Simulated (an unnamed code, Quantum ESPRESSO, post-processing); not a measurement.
Entries from a set of simulations; values are calculated unless marked as measured.

## Ballistic transmission: Cu chain with one atom pushed 0.5 Å aside at constant bond length

The cell holds 11 atoms: 11 Cu. Cell: a = 7.500 Å, b = 7.500 Å, c = 25.190 Å, α = 90.0°, β = 90.0°, γ = 90.0°. Regions: left lead, 5 atoms (5 Cu); channel, 1 atom (1 Cu); right lead, 5 atoms (5 Cu). Vacuum lies along a and b. The structure is stacked along c, and the current runs across the ab planes.

- method: plane-wave DFT, PBE, GBRV ultrasoft pseudopotentials (and 3 further levels or steps)
- program: Quantum ESPRESSO 7.5, the unnamed code and post-processing
- settings of one run: cutoff 34 Ry, smearing, Marzari-Vanderbilt smearing, smearing width 0.01 Ry, SCF threshold 1.00e-7 Ry, gbrv-pbe-1.5 potentials, 1×1×3 k-mesh, mpi ranks 4, pools 1, omp threads 1
- notes: The geometry is as built, not relaxed, and the leads are short.
- conductance from T at the Fermi level, a cell (G₀ = 2e²/h): 0.996 G₀
- lead channels per spin: 1.00
- the same conductance by the unnamed code: 0.997 G₀

The junction conducts 0.996 G₀ a cell at the Fermi level (PBE, GBRV ultrasoft). At the Fermi level the junction passes 100 % of what the leads offer, nearly all.

Wall times in the study that this comes from, which may hold more runs than are used here (PBE, Cu, 11 atoms), on shared hosts:

| program | run | k-mesh | cutoff | hardware | wall time |
| --- | --- | --- | --- | --- | --- |
| unnamed code | SCF and transmission | 1×1×4 | 420 eV | 4 threads of Arm Neoverse V2 | 56 s |

Each time is that of one step. Some steps read the files of earlier runs, which need not all be listed here.

[Hosts, paths, dates, database ids (printed as entryN), source tags and the programs' standing remarks are cut or masked in the printed files.]

[Maps of the electrostatic potential energy from the unnamed code leave out the sawtooth potential of an applied field or a dipole correction, so their vacuum need not be flat; planar profiles and work functions include it.]
